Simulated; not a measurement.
# (CH2)2 chain with thiolate ends, between Cu (111) faces with adatoms

Where do the molecule's levels lie against the Fermi level, and what passes?

Calculated with an electronic-structure code; DFT PBE, plane waves, PAW; relaxation of a junction, electrodes held but for their tips, in the first sound run; inputs show where later runs differ.

### 1. The structure

The cell holds 55 atoms: 47 Cu, 2 S, 2 C and 4 H. Its edges and angles: a = 7.700 Å, b = 7.700 Å, c = 19.871 Å, α = 90.0°, β = 90.0°, γ = 60.0°. Electrodes: Cu (111) 3x3 face with an adatom; the apex atoms were set 7.589 Å apart; the free molecule is SCCS. Regions: lower lead, 28 atoms (28 Cu); bridge, 8 atoms (2 S, 2 C and 4 H); upper lead, 19 atoms (19 Cu). The structure is stacked along c, and the current runs across the ab planes.

### 2. Relaxation of the scattering region

The bridge and the electrodes' tips relax, while 45 atoms stay at the lead's spacing, so that the ends still repeat as a lead. A lower cutoff serves here, since only the geometry is wanted.

Contents of input.yaml:

```yaml
crystal:
  lattice:
    - [7.7003928471, 0.0, 0.0]
    - [3.8501964236, 6.6687358247, 0.0]
    - [0.0, 0.0, 19.8705302066]
  atoms:
    - { symbol: Cu, position: [0.833333333, 0.833333333, 0.0] }
    - { symbol: Cu, position: [0.833333333, 0.166666667, 0.0] }
    - { symbol: Cu, position: [0.833333333, 0.5, 0.0] }
    - { symbol: Cu, position: [0.166666667, 0.833333333, 0.0] }
    - { symbol: Cu, position: [0.166666667, 0.166666667, 0.0] }
    - { symbol: Cu, position: [0.166666667, 0.5, 0.0] }
    - { symbol: Cu, position: [0.5, 0.833333333, 0.0] }
    - { symbol: Cu, position: [0.5, 0.166666667, 0.0] }
    - { symbol: Cu, position: [0.5, 0.5, 0.0] }
    - { symbol: Cu, position: [0.944444444, 0.944444444, 0.105471845] }
    - { symbol: Cu, position: [0.944444444, 0.277777778, 0.105471845] }
    - { symbol: Cu, position: [0.944444444, 0.611111111, 0.105471845] }
    - { symbol: Cu, position: [0.277777778, 0.944444444, 0.105471845] }
    - { symbol: Cu, position: [0.277777778, 0.277777778, 0.105471845] }
    - { symbol: Cu, position: [0.277777778, 0.611111111, 0.105471845] }
    - { symbol: Cu, position: [0.611111111, 0.944444444, 0.105471845] }
    - { symbol: Cu, position: [0.611111111, 0.277777778, 0.105471845] }
    - { symbol: Cu, position: [0.611111111, 0.611111111, 0.105471845] }
    - { symbol: Cu, position: [0.055555556, 0.055555556, 0.21094369] }
    - { symbol: Cu, position: [0.055555556, 0.388888889, 0.21094369] }
    - { symbol: Cu, position: [0.055555556, 0.722222222, 0.21094369] }
    - { symbol: Cu, position: [0.388888889, 0.055555556, 0.21094369] }
    - { symbol: Cu, position: [0.388888889, 0.388888889, 0.21094369] }
    - { symbol: Cu, position: [0.388888889, 0.722222222, 0.21094369] }
    - { symbol: Cu, position: [0.722222222, 0.055555556, 0.21094369] }
    - { symbol: Cu, position: [0.722222222, 0.388888889, 0.21094369] }
    - { symbol: Cu, position: [0.722222222, 0.722222222, 0.21094369] }
    - { symbol: Cu, position: [0.5, 0.5, 0.309032505] }
    - { symbol: S, position: [0.344171708, 0.499999149, 0.407015863] }
    - { symbol: C, position: [0.530201719, 0.499999339, 0.463497822] }
    - { symbol: C, position: [0.469798634, 0.499999439, 0.536502124] }
    - { symbol: S, position: [0.655828722, 0.4999995, 0.592984078] }
    - { symbol: H, position: [0.54183761, 0.633079458, 0.452320309] }
    - { symbol: H, position: [0.674917865, 0.366919286, 0.452320391] }
    - { symbol: H, position: [0.325082502, 0.633079417, 0.547679605] }
    - { symbol: H, position: [0.458162666, 0.366919402, 0.547679635] }
    - { symbol: Cu, position: [0.5, 0.5, 0.690967495] }
    - { symbol: Cu, position: [0.277777778, 0.277777778, 0.78905631] }
    - { symbol: Cu, position: [0.277777778, 0.611111111, 0.78905631] }
    - { symbol: Cu, position: [0.277777778, 0.944444444, 0.78905631] }
    - { symbol: Cu, position: [0.611111111, 0.277777778, 0.78905631] }
    - { symbol: Cu, position: [0.611111111, 0.611111111, 0.78905631] }
    - { symbol: Cu, position: [0.611111111, 0.944444444, 0.78905631] }
    - { symbol: Cu, position: [0.944444444, 0.277777778, 0.78905631] }
    - { symbol: Cu, position: [0.944444444, 0.611111111, 0.78905631] }
    - { symbol: Cu, position: [0.944444444, 0.944444444, 0.78905631] }
    - { symbol: Cu, position: [0.388888889, 0.388888889, 0.894528155] }
    - { symbol: Cu, position: [0.388888889, 0.722222222, 0.894528155] }
    - { symbol: Cu, position: [0.388888889, 0.055555556, 0.894528155] }
    - { symbol: Cu, position: [0.722222222, 0.388888889, 0.894528155] }
    - { symbol: Cu, position: [0.722222222, 0.722222222, 0.894528155] }
    - { symbol: Cu, position: [0.722222222, 0.055555556, 0.894528155] }
    - { symbol: Cu, position: [0.055555556, 0.388888889, 0.894528155] }
    - { symbol: Cu, position: [0.055555556, 0.722222222, 0.894528155] }
    - { symbol: Cu, position: [0.055555556, 0.055555556, 0.894528155] }
kpoints:
  mp_grid: { grid: [2, 2, 1] }
scf:
  occupations: { method: fermi_dirac, width: 0.1 }
hamiltonian:
  xc: pbe
relax:
  constraints:
    - { sites: [0, 1, 2, 3, 4, 5, 6, 7, 8, 9, 10, 11, 12, 13, 14, 15, 16, 17, 18, 19, 20, 21, 22, 23, 24, 25, 26, 37, 38, 39, 40, 41, 42, 43, 44, 45, 46, 47, 48, 49, 50, 51, 52, 53, 54] }
  f_tol: 0.06
  max_steps: 35
basis:
  ecutwfc: "350 eV"
```

Started as:

```bash
$ dft run input.yaml --threads 8 --pin off --max-ram 20480MiB --backend cpu --events-out ev --progress --plain --runs-dir out
```

Numbers of over 12 decimals in the logs are rounded to 6 here.

The program printed:

```text
Warning: the atoms were moved onto the symmetric positions of the space group found under crystal.symmetry.tolerance 1.0e-5 (fractional; no operation is sought that the atoms, as they stand in a round, miss by more than twice it, and no atom is moved by as much as it), and the run uses the moved positions. Before a round's move an operation carried an atom to 8.02e-6 Å from where it should land, the largest such dist [...]
Warning: basis.ecutwfc = 350 eV is below the records' recommended 420 eV, and the density's cutoff is lower with it unless basis.ecutrho_ratio is high enough to keep the records' density cutoff: compare with a run at a higher cutoff
Engine: dft, x86_64-unknown-linux-gnu
Pseudopotentials: kind: paw
Pseudopotential: Cu, paw, valence charge 19, recommended cutoff 420 eV (normal), Cu.paw
Pseudopotential: S, paw, valence charge 6, recommended cutoff 420 eV (normal), S.paw
Pseudopotential: C, paw, valence charge 4, recommended cutoff 420 eV (normal), C.paw
Pseudopotential: H, paw, valence charge 1, recommended cutoff 420 eV (normal), H.paw
Functional definition: PBE
  parameter kappa = 0.804
  parameter beta = 0.066725
  exchange = pbe_x(kappa = kappa, mu = beta*pi^2/3)
  correlation = pbe_c(beta = beta)
Crystal: 55 atoms, lattice volume = 1020.389 Å³
Basis set: ecut = 350 eV, 15175 PW (Γ), exchange–correlation on 96×96×250 points (8 copies of the dense FFT grid, shifted against one another)
Bands: 551, of which v1, the nominal top of the filled ones, is band 459 counted from 1 (458 counted from 0)
Symmetry: 2 space group operations
Space group: P-1 (ITA 2), of the structure as read, at distance tolerance 1.0e-4 Å
k-points: 4
Non-local potential: Cu, projectors of the file, l = 0: 3, l = 1: 2, l = 2: 3, l = 3: 1
Non-local potential: S, projectors of the file, l = 0: 2, l = 1: 2, l = 2: 2
Non-local potential: C, projectors of the file, l = 0: 2, l = 1: 2, l = 2: 1
Non-local potential: H, projectors of the file, l = 0: 2, l = 1: 1
PAW form: soft (Blöchl's): semilocal exchange-correlation on the pseudo side does not see the compensation charge
PAW one-centre angular grid: Cu, 590 points (default); XC on 64 Gauss nodes
PAW one-centre angular grid: S, 110 points (default); XC on 64 Gauss nodes
PAW one-centre angular grid: C, 110 points (default); XC on 64 Gauss nodes
PAW one-centre angular grid: H, 110 points (default); XC on 64 Gauss nodes
Initial density: superposition of atomic densities (neutral atoms: chi_scale 0, normalization atom), corrected by the library's trained network
Initial wavefunctions: pseudopotential atomic-orbital guess
Functional: x = pbe(κ = 0.804, μ = 0.219515), c = pbe(β = 0.066725)
SCF iter   1: F=—  HF=-313742.378965 eV  |F-HF|=—  |Δ(HF+E_count)|=         —  Δρ=6.47e-3  dr2=1.68e0  ethr=1.77e-3  ⟨swp⟩=5.8  Hψ=8258  notcnv=0  defer=110
preconditioner: auto → LDOS  [metal: Δε(μ)=0.161 eV  Ē_g=8.625 eV  σ=0.100 eV  W_gap=0.34  n_scr=346 (ndim 8)  ℏωp=27.0 eV  f_vac=0.356  D(μ)=25.09/eV (n_scr^D=162)  β→1.0]
SCF iter   2: F=—  HF=-313742.406340 eV  |F-HF|=—  |Δ(HF+E_count)|=   2.74e-2  Δρ=1.31e-2  dr2=2.78e0  ethr=1.83e-4  ⟨swp⟩=2.2  Hψ=3703  notcnv=0  defer=259
SCF iter   3: F=—  HF=-313742.184145 eV  |F-HF|=—  |Δ(HF+E_count)|=   2.22e-1  Δρ=1.52e-3  dr2=5.39e-2  ethr=1.83e-4  ⟨swp⟩=2.2  Hψ=3583  notcnv=0  defer=259
SCF iter   4: F=—  HF=-313742.185683 eV  |F-HF|=—  |Δ(HF+E_count)|=   1.54e-3  Δρ=1.54e-3  dr2=4.76e-2  ethr=5.87e-6  ⟨swp⟩=2.0  Hψ=3042  notcnv=0  defer=259
SCF iter   5: F=—  HF=-313742.184328 eV  |F-HF|=—  |Δ(HF+E_count)|=   1.35e-3  Δρ=7.12e-4  dr2=1.84e-2  ethr=5.19e-6  ⟨swp⟩=1.8  Hψ=2298  notcnv=0  defer=259
SCF iter   6: F=—  HF=-313742.184062 eV  |F-HF|=—  |Δ(HF+E_count)|=   2.66e-4  Δρ=4.71e-4  dr2=4.04e-3  ethr=2.00e-6  ⟨swp⟩=1.5  Hψ=1947  notcnv=0  defer=259
SCF iter   7: F=—  HF=-313742.183851 eV  |F-HF|=—  |Δ(HF+E_count)|=   2.12e-4  Δρ=8.90e-5  dr2=1.41e-4  ethr=4.40e-7  ⟨swp⟩=2.0  Hψ=2985  notcnv=0  defer=258
SCF iter   8: F=-313742.183837 eV  HF=-313742.183858 eV  |F-HF|=2.04e-5  |Δ(HF+E_count)|=   7.27e-6  Δρ=4.37e-5  dr2=3.50e-5  ethr=9.81e-9  ⟨swp⟩=3.0  Hψ=7726  notcnv=0
SCF 1 converged in 8 iterations: F = -313742.183837 eV  dr2 = 3.50e-5
  greatest PAW one-centre occupation: 1.000 electrons in one spin orbital (limit 2), on the Cu atom at site 36 (counted from 0), in its partial waves of l = 0
relax step   1: F+E_penalty+E_count = -313742.18383743 eV  Δ(F+E_penalty+E_count) = +0.000e0 eV  max|allowed force component| = 1.183e0 eV/Å  Δτ_max = 0.0000 Å  (8 SCF iters, dr2 threshold 9.00e-5 eV, accepted)
Initial density: handed on by an earlier stage of this run
Initial wavefunctions: those handed on with the density
iter 1 solved again at ethr=2.34e-5 eV; its pass at ethr=3.10e-3 eV (dr2=2.14e-1 eV) is discarded
SCF iter   1: F=—  HF=-313742.447295 eV  |F-HF|=—  |Δ(HF+E_count)|=         —  Δρ=6.25e-3  dr2=2.15e-1  ethr=2.34e-5  ⟨swp⟩=1.8  Hψ=8071  notcnv=0  defer=249
preconditioner: auto → LDOS  [metal: Δε(μ)=0.150 eV  Ē_g=8.703 eV  σ=0.100 eV  W_gap=0.35  n_scr=346 (ndim 8)  ℏωp=27.0 eV  f_vac=0.356  D(μ)=28.22/eV (n_scr^D=188)  β→1.0]
SCF iter   2: F=—  HF=-313742.430412 eV  |F-HF|=—  |Δ(HF+E_count)|=   1.69e-2  Δρ=2.62e-3  dr2=7.39e-2  ethr=2.34e-5  ⟨swp⟩=3.0  Hψ=4112  notcnv=0  defer=249
SCF iter   3: F=—  HF=-313742.414798 eV  |F-HF|=—  |Δ(HF+E_count)|=   1.56e-2  Δρ=2.27e-3  dr2=4.31e-2  ethr=8.06e-6  ⟨swp⟩=3.0  Hψ=4270  notcnv=0  defer=249
SCF iter   4: F=—  HF=-313742.409784 eV  |F-HF|=—  |Δ(HF+E_count)|=   5.01e-3  Δρ=7.64e-4  dr2=6.79e-3  ethr=4.70e-6  ⟨swp⟩=2.0  Hψ=3620  notcnv=0  defer=249
SCF iter   5: F=—  HF=-313742.409029 eV  |F-HF|=—  |Δ(HF+E_count)|=   7.56e-4  Δρ=5.41e-4  dr2=2.29e-3  ethr=7.41e-7  ⟨swp⟩=3.0  Hψ=3050  notcnv=0  defer=249
SCF iter   6: F=—  HF=-313742.408818 eV  |F-HF|=—  |Δ(HF+E_count)|=   2.11e-4  Δρ=1.59e-4  dr2=2.72e-4  ethr=2.50e-7  ⟨swp⟩=2.0  Hψ=2994  notcnv=0  defer=249
SCF iter   7: F=-313742.408854 eV  HF=-313742.408848 eV  |F-HF|=5.99e-6  |Δ(HF+E_count)|=   3.02e-5  Δρ=4.76e-5  dr2=1.81e-5  ethr=9.53e-9  ⟨swp⟩=3.0  Hψ=7806  notcnv=0
SCF 2 converged in 7 iterations: F = -313742.408854 eV  dr2 = 1.81e-5
  greatest PAW one-centre occupation: 1.000 electrons in one spin orbital (limit 2), on the Cu atom at site 43 (counted from 0), in its partial waves of l = 0
relax step   2: F+E_penalty+E_count = -313742.40885416 eV  Δ(F+E_penalty+E_count) = -2.250e-1 eV  max|allowed force component| = 6.134e-1 eV/Å  Δτ_max = 0.1143 Å  (7 SCF iters, dr2 threshold 8.74e-5 eV, accepted)
[...]
SCF converged after 5 iterations
Free energy (F): -313742.476834 eV
Harris-Foulkes:  -313742.476834 eV  (|F-HF|=4.31e-9)
Internal energy: -313741.547509 eV  (E = F + TS)
E sigma→0 (E₀):  -313742.012171 eV
Entropy (-TS):   -0.929325 eV (-16.897 meV/atom)
Fermi energy:    7.533859 eV
--- Per-component energies (eV) ---
  E_band       = -25011.537479
  E_kinetic    = 14518.303882
  E_local      = -1060463.243281  (includes V_loc(G=0)·N_el)
  E_nonlocal   = 18556.623092
  E_hartree    = 514786.358239
  E_xc         = -4505.953181
  E_vxc        = -5731.195701  (∫ρ·V_xc dr)
  E_paw        = -79659.435575  (= ΣΔE_a)
  E_vpaw       = -21464.733784  (= ΣTr[D̂ρ^β])
  E_aug_tail   = 0.046120  (compensation charges beyond the density's cutoff)
  E_ewald      = 283025.753195
  E_smearing   = -0.929325  (= −TS)
  E_closure    = 0.000000  (closes the sum)
  Σ components = -313742.476834   (vs F -313742.476834, Δ=0.00e0)
--- Forces (eV/Å), atoms counted from 1 ---
  atom   1  Cu    -0.00915611     0.00297995     0.00690664
  atom   2  Cu     0.00274948    -0.00780793     0.00349998
  atom   3  Cu     0.00693198     0.00111235     0.01218977
  atom   4  Cu    -0.00274948     0.00780793    -0.00349998
  atom   5  Cu     0.00915611    -0.00297995    -0.00690664
  atom   6  Cu    -0.00693198    -0.00111235    -0.01218977
  atom   7  Cu     0.00879817     0.01701915     0.00489289
  atom   8  Cu    -0.00879817    -0.01701915    -0.00489289
  atom   9  Cu     0.00000000     0.00000000     0.00000000
  atom  10  Cu     0.00033453     0.00535740    -0.01094507
  atom  11  Cu    -0.01509007    -0.00490581    -0.04808791
  atom  12  Cu    -0.00404937     0.01416634    -0.01616412
  atom  13  Cu    -0.01202786    -0.02142433    -0.02732893
  atom  14  Cu     0.02257417     0.01270179    -0.01220482
  atom  15  Cu     0.00143599     0.00406988    -0.14516359
  atom  16  Cu     0.01586229    -0.00849865    -0.00442544
  atom  17  Cu     0.00008422    -0.00780184    -0.17133576
  atom  18  Cu     0.00337255     0.00497608    -0.17906136
  atom  19  Cu     0.01092162     0.01684391    -0.11047654
  atom  20  Cu    -0.02187830    -0.01725302    -0.09743016
  atom  21  Cu    -0.01453968     0.01563696    -0.02524913
  atom  22  Cu    -0.02107055     0.00335120    -0.09588869
  atom  23  Cu    -0.07526094    -0.10515342    -0.10067097
  atom  24  Cu     0.07611091     0.11810909    -0.04170043
  atom  25  Cu     0.00654573     0.02489731    -0.00387985
  atom  26  Cu     0.09712680    -0.03165940    -0.03128837
  atom  27  Cu    -0.05814957    -0.03831530     0.02415132
  atom  28  Cu    -0.02591415     0.02006258     0.01527597
  atom  29  S      0.01734977    -0.00897032    -0.02552443
  atom  30  C     -0.00211729     0.00422671     0.04516625
  atom  31  C      0.00211729    -0.00422671    -0.04516625
  atom  32  S     -0.01734977     0.00897032     0.02552443
  atom  33  H     -0.01436736    -0.01249680    -0.00333546
  atom  34  H     -0.01227461     0.01218798    -0.00395270
  atom  35  H      0.01227461    -0.01218798     0.00395270
  atom  36  H      0.01436736     0.01249680     0.00333546
  atom  37  Cu     0.02591415    -0.02006258    -0.01527597
  atom  38  Cu     0.05814957     0.03831530    -0.02415132
  atom  39  Cu    -0.09712680     0.03165940     0.03128837
  atom  40  Cu    -0.00654573    -0.02489731     0.00387985
[...]
atom  44  Cu     0.01453968    -0.01563696     0.02524913
  atom  45  Cu     0.02187830     0.01725302     0.09743016
  atom  46  Cu    -0.01092162    -0.01684391     0.11047654
  atom  47  Cu    -0.00337255    -0.00497608     0.17906136
  atom  48  Cu    -0.00008422     0.00780184     0.17133576
  atom  49  Cu    -0.01586229     0.00849865     0.00442544
  atom  50  Cu    -0.00143599    -0.00406988     0.14516359
  atom  51  Cu    -0.02257417    -0.01270179     0.01220482
  atom  52  Cu     0.01202786     0.02142433     0.02732893
  atom  53  Cu     0.00404937    -0.01416634     0.01616412
  atom  54  Cu     0.01509007     0.00490581     0.04808791
  atom  55  Cu    -0.00033453    -0.00535740     0.01094507
  max |Σ_I F_I| component: 2.78e-16 eV/Å
--- Relaxed structure (5 steps of the walk, 5 accepted, 0 SCFs on fresh bases) ---
  F+E_penalty+E_count = -313742.47683402 eV   max|allowed force component| = 4.517e-2 eV/Å
  atoms:
    - { symbol: Cu, position: [0.833333, 0.833333333, 1.879809425134475e-17] }
    - { symbol: Cu, position: [0.833333, 0.166666667, 1.879809425134475e-17] }
    - { symbol: Cu, position: [0.833333, 0.5, 1.879809425134475e-17] }
    - { symbol: Cu, position: [0.166667, 0.833333333, 1.879809425134475e-17] }
    - { symbol: Cu, position: [0.166667, 0.166666667, 1.879809425134475e-17] }
    - { symbol: Cu, position: [0.166667, 0.5, 1.879809425134475e-17] }
    - { symbol: Cu, position: [0.500000, 0.833333333, 1.879809425134475e-17] }
    - { symbol: Cu, position: [0.500000, 0.166666667, 1.879809425134475e-17] }
    - { symbol: Cu, position: [0.5, 0.5, 1.879809425134475e-17] }
    - { symbol: Cu, position: [0.944444, 0.944444, 0.105472] }
    - { symbol: Cu, position: [0.944444, 0.277778, 0.105472] }
    - { symbol: Cu, position: [0.944444, 0.611111111, 0.105472] }
    - { symbol: Cu, position: [0.277778, 0.944444, 0.105472] }
    - { symbol: Cu, position: [0.277778, 0.277778, 0.105472] }
    - { symbol: Cu, position: [0.277778, 0.611111111, 0.105472] }
    - { symbol: Cu, position: [0.611111111, 0.944444, 0.105472] }
    - { symbol: Cu, position: [0.611111111, 0.277778, 0.105472] }
    - { symbol: Cu, position: [0.611111111, 0.611111111, 0.105472] }
    - { symbol: Cu, position: [0.055556, 0.055556, 0.210944] }
    - { symbol: Cu, position: [0.055556, 0.388888889, 0.210944] }
    - { symbol: Cu, position: [0.055556, 0.722222, 0.210944] }
    - { symbol: Cu, position: [0.388889, 0.055556, 0.210944] }
    - { symbol: Cu, position: [0.388889, 0.388888889, 0.210944] }
    - { symbol: Cu, position: [0.388889, 0.722222, 0.210944] }
    - { symbol: Cu, position: [0.722222, 0.055556, 0.210944] }
    - { symbol: Cu, position: [0.722222, 0.388888889, 0.210944] }
    - { symbol: Cu, position: [0.722222, 0.722222, 0.210944] }
    - { symbol: Cu, position: [0.497871, 0.501406, 0.307719] }
    - { symbol: S, position: [0.368681, 0.498902, 0.401964] }
    - { symbol: C, position: [0.541633, 0.501394, 0.465183] }
    - { symbol: C, position: [0.458367, 0.498606, 0.534817] }
    - { symbol: S, position: [0.631319, 0.501098, 0.598036] }
    - { symbol: H, position: [0.553739, 0.636791, 0.459180] }
    - { symbol: H, position: [0.691286, 0.369318, 0.458684] }
    - { symbol: H, position: [0.308714, 0.630682, 0.541316] }
    - { symbol: H, position: [0.446261, 0.363209, 0.540820] }
    - { symbol: Cu, position: [0.502129, 0.498594, 0.692281] }
    - { symbol: Cu, position: [0.277778, 0.277778, 0.78905631] }
    - { symbol: Cu, position: [0.277778, 0.611111111, 0.78905631] }
    - { symbol: Cu, position: [0.277778, 0.944444, 0.78905631] }
    - { symbol: Cu, position: [0.611111111, 0.277778, 0.78905631] }
    - { symbol: Cu, position: [0.611111111, 0.611111111, 0.78905631] }
    - { symbol: Cu, position: [0.611111111, 0.944444, 0.78905631] }
    - { symbol: Cu, position: [0.944444, 0.277778, 0.78905631] }
    - { symbol: Cu, position: [0.944444, 0.611111111, 0.78905631] }
    - { symbol: Cu, position: [0.944444, 0.944444, 0.78905631] }
    - { symbol: Cu, position: [0.388889, 0.388888889, 0.894528] }
    - { symbol: Cu, position: [0.388889, 0.722222, 0.894528] }
    - { symbol: Cu, position: [0.388889, 0.055556, 0.894528] }
    - { symbol: Cu, position: [0.722222, 0.388888889, 0.894528] }
    - { symbol: Cu, position: [0.722222, 0.722222, 0.894528] }
    - { symbol: Cu, position: [0.722222, 0.055556, 0.894528] }
    - { symbol: Cu, position: [0.055556, 0.388888889, 0.894528] }
    - { symbol: Cu, position: [0.055556, 0.722222, 0.894528] }
    - { symbol: Cu, position: [0.055556, 0.055556, 0.894528] }
```

It took 1.8 min on 8 threads of Intel Xeon at 2.70GHz, shared host; peak memory 6.9 GiB.

This run has no spin polarisation although its electron count is odd.

Step by step:

| step | energy less that of the first step (eV) | largest force component (eV/Å) |
| --- | --- | --- |
| 1 | 0.0000 | 1.1827 |
| 2 | -0.2250 | 0.6134 |
| 3 | -0.2856 | 0.2631 |
| 4 | -0.2930 | 0.0452 |
| 5 | -0.2930 | 0.0452 |

The run keeps the 2 symmetry operations that it works with, so distortions that break them were not tested.

The atoms that moved most (Å):

| atom | dx | dy | dz | length |
| --- | --- | --- | --- | --- |
| S29 | 0.185 | -0.007 | -0.100 | 0.210 |
| S32 | -0.185 | 0.007 | 0.100 | 0.210 |
| H34 | 0.135 | 0.016 | 0.126 | 0.186 |
| H35 | -0.135 | -0.016 | -0.126 | 0.186 |
| H33 | 0.106 | 0.025 | 0.136 | 0.174 |
| H36 | -0.106 | -0.025 | -0.136 | 0.174 |
| C30 | 0.093 | 0.009 | 0.033 | 0.100 |
| C31 | -0.093 | -0.009 | -0.033 | 0.100 |

This step gave:

```yaml
energy_at_zero_smearing: -313742.0122 eV
```

The largest force component on a free atom ends at 0.045 eV/Å, under the limit of 0.06. The apex atoms end 7.64 Å apart, and their nearest bridge atoms lie at 2.13 Å (Cu–S) and 2.13 Å (Cu–S).

(Part 1 of 3 ends here.)

[Logs are printed without paths, hosts, clocks, repeated set-up lines and the standing remarks that a program may print on its own settings, such as how far it seeks lower states.]

[Hosts, paths, dates, database ids (printed as entryN), source tags and the programs' standing remarks are cut or masked in the printed files.]
